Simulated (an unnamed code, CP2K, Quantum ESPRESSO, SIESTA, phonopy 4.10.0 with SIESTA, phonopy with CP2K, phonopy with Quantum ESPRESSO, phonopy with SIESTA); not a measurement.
# As (P-3m1): zone-centre modes from displaced atoms, part 2 of 2

Aim: the zone-centre modes of As (P-3m1) from the forces on displaced atoms, in more than one program.

Quantum ESPRESSO 7.5; DFT LDA, scalar-relativistic, plane waves, JTH PAW pseudopotentials (first level; the others are named where they enter).

So far, highest optical zone-centre mode (no LO-TO term) (cm⁻¹): step 5 (from forces to phonons, Quantum ESPRESSO LDA (own cell)) 316; step 8 (force constants by phonopy, CP2K LDA DZVP-MOLOPT-SR-GTH (own cell)) 321.

## (10) Atoms to rest in the given cell, SIESTA LDA DZP (continued)

Step by step:

```csv
step,energy less that of the first step (eV),largest force (eV/Å)
1,0.0000,1.3354
2,-0.0408,0.8078
3,-0.0653,0.0389
4,-0.0654,0.0013
```

The atoms that moved most (Å):

```csv
atom,dx,dy,dz,length
As1,0.000,0.000,0.050,0.050
As2,0.000,0.000,-0.050,0.050
```

The relaxed structure:

```
As
1.0
     3.51254    0.00000    0.00000
    -1.75627    3.04195    0.00000
     0.00000    0.00000   20.00000
As
2
Direct
  0.33333 0.66667 0.53708
  0.66667 0.33333 0.46292
```

Numbers from this step:

- area per atom: 5.342 Å²

The free energy falls by 32.7 meV an atom, and the optimiser's largest gradient ends at 0.001 eV/Å.

## (11) Displaced cells, SIESTA LDA DZP

forces.py

```python
import os
import numpy as np
from ase.io import read, write
from ase.units import Rydberg
from ase.calculators.siesta import Siesta
from ase.calculators.siesta.parameters import Species
from glob import glob

def calculator(label):
    return Siesta(label='siesta', directory=label, command='mpirun -n 2 siesta < PREFIX.fdf > PREFIX.out', xc='PW92', basis_set='DZP',
                  energy_shift=0.005 * Rydberg, mesh_cutoff=800 * Rydberg, spin='non-polarized', pseudo_path=os.path.abspath('pseudo'), symlink_pseudos=True,
                  species=[Species(symbol=e, basis_set='DZP', pseudopotential=e + '.psml') for e in ['As']],
                  fdf_arguments={'kgrid.MonkhorstPack': ['9 0 0 0.0', '0 9 0 0.0', '0 0 1 0.0'], 'SCF.DM.Tolerance': 1e-6, 'MaxSCFIterations': 200, 'SCF.MustConverge': True,
                                 'ElectronicTemperature': '0.01 eV', 'SCF.Mixer.Weight': 0.2, 'SCF.Mixer.History': 8, 'Diag.ParallelOverK': True,
                                 'Grid.CellSampling': ['0.5 0.5 0.0', '0.5 0.0 0.5', '0.0 0.5 0.5']})

forces = []
for name in sorted(glob('POSCAR-*')):
    atoms = read(name, format='vasp')
    atoms.calc = calculator(name.replace('POSCAR', 'disp'))
    forces.append(atoms.get_forces())
    print(name, 'energy', round(atoms.get_potential_energy(), 6), 'eV  largest force', round(float(abs(forces[-1]).max()), 5), 'eV/A', flush=True)
np.save('forces.npy', np.array(forces))
```

POSCAR

```
As
 1.0000000000000000
     3.5125432828568393    0.0000000000000000    0.0000000000000000
    -1.7562716164284198    3.0419517292801688    0.0000000000000000
     0.0000000000000000    0.0000000000000000   20.0000000000000000
 As 
   2
Direct
  0.3333333333333333  0.6666666666666666  0.5370756000000000
  0.6666666666666665  0.3333333333333333  0.4629244000000000
```

displace.py

```python
import phonopy
from phonopy.interface.calculator import read_crystal_structure, write_supercells_with_displacements

cell, info = read_crystal_structure('POSCAR', interface_mode='vasp')
ph = phonopy.Phonopy(cell, supercell_matrix=[1, 1, 1], primitive_matrix='P')
ph.generate_displacements(distance=0.03)
write_supercells_with_displacements('vasp', ph.supercell, ph.supercells_with_displacements)
ph.save('phonopy_disp.yaml')
print(len(ph.supercells_with_displacements), 'displaced supercells of', len(ph.supercell), 'atoms')
```

Command:

```
python displace.py
python forces.py
```

Worked out from the results:

```
net force left over, by displaced cell : 2.80e-4, 1.70e-4 eV/Å
```

The largest force component is 0.38 eV/Å.

## (12) From forces to phonons, SIESTA LDA DZP

phonons.py

```python
import numpy as np
import phonopy

ph = phonopy.load('phonopy_disp.yaml', produce_fc=False, is_nac=False)
f = np.load('forces.npy')
ph.forces = f - f.mean(axis=1, keepdims=True)
ph.produce_force_constants()
ph.symmetrize_force_constants()
ph.run_qpoints([[0, 0, 0]])
print('THz', np.round(ph.qpoints.frequencies[0], 3))
ph.set_irreps([0, 0, 0], degeneracy_tolerance=0.05)
ph.show_irreps()
```

Command:

```
python phonons.py
```

Numbers from this step:

- highest optical zone-centre mode (no LO-TO term): 303.5 cm⁻¹
- lowest optical zone-centre mode: 234.2 cm⁻¹

No LO-TO term; unit eigenvectors of the mass-weighted matrix. Modes at Γ:

```csv
mode,frequency (cm⁻¹)
1,0.0
2,0.0
3,0.0
4,234.2
5,234.2
6,303.5
```

The highest optical mode goes from 316 cm⁻¹ in the first level to 303 cm⁻¹ in the same cell.

## (13) Side by side: Quantum ESPRESSO LDA JTH PAW 40 (own cell) and SIESTA LDA DZP

Modes are paired by rank here, not by symmetry.

Worked out from the results:

```
root-mean-square difference : 12.96 cm⁻¹
largest difference          : 13.27 cm⁻¹
```

Mode numbers are those of the first run; the acoustic modes at Γ are left out. Frequencies side by side, by row:

```csv
q (reciprocal lattice),mode,Quantum ESPRESSO LDA JTH PAW 40 (own cell) (cm⁻¹),SIESTA LDA DZP (cm⁻¹)
0 0 0,4,247.4,234.2
0 0 0,5,247.4,234.2
0 0 0,6,315.8,303.5
```

The largest difference on the solved modes is 13.3 cm⁻¹, 4.2 % of the first level's highest frequency, between 247 and 234 cm⁻¹ as paired by rank.

## (14) All levels side by side

Results are set side by side.

Optical modes at the zone centre, no LO-TO term. Levels:

```csv
level,volume (Å³/atom),highest (cm⁻¹),median (cm⁻¹),lowest optical (cm⁻¹),imaginary modes
Quantum ESPRESSO LDA JTH PAW 40 (own cell),106.8,315.8,247.4,247.4,0
CP2K LDA DZVP-MOLOPT-SR-GTH 800 (own cell),106.8,321.2,254.9,254.9,0
SIESTA LDA DZP,106.8,303.5,234.2,234.2,0
```

The highest mode spans 303.5 to 321.2 cm⁻¹ over the rows.

## (15) Results

| Property | Result |
| --- | --- |
| space group after relaxation | P-3m1 |
| highest and lowest optical mode, Quantum ESPRESSO LDA JTH PAW 40 (own cell) | 316 and 247 cm⁻¹ |
| highest and lowest optical mode, CP2K LDA DZVP-MOLOPT-SR-GTH 800 (own cell) | 321 and 255 cm⁻¹ |
| highest and lowest optical mode, SIESTA LDA DZP | 304 and 234 cm⁻¹ |
| highest optical zone-centre mode (no LO-TO term) (first level) | 315.8 cm⁻¹ |

In words: With Quantum ESPRESSO LDA the optical modes of As at the zone centre run from 247 to 316 cm⁻¹, so it is stable at Γ. In the first level's cell, SIESTA LDA DZP misses Quantum ESPRESSO LDA JTH PAW 40 by 4.1 % of its highest frequency (root mean square). Each in its own relaxed cell, CP2K LDA DZVP-MOLOPT-SR-GTH 800 misses Quantum ESPRESSO LDA JTH PAW 40 by 2.2 % of its highest frequency (root mean square). CP2K LDA DZVP-MOLOPT-SR-GTH 800 (own cell) and SIESTA LDA DZP stand 6.3 % apart by the same measure. Where modes are paired by rank, a crossing of modes can hide larger changes than these shares show. No row of the table has an imaginary mode at the zone centre; other wavevectors were not solved. These are harmonic frequencies at zero temperature: anharmonic shifts and linewidths and thermal expansion are left out. The sheet is repeated along c with vacuum between and no cut of the Coulomb interaction. The unnamed code's run uses PAW files made for PBE under another functional. The sheet was typed on a prototype.

[Host names and launcher messages were left out of these logs when they were recorded.]

[Logs are printed without paths, hosts, clocks, repeated set-up lines and the standing remarks that a program may print on its own settings, such as how far it seeks lower states.]

[Hosts, paths, dates, database ids (printed as entryN), source tags and the programs' standing remarks are cut or masked in the printed files.]
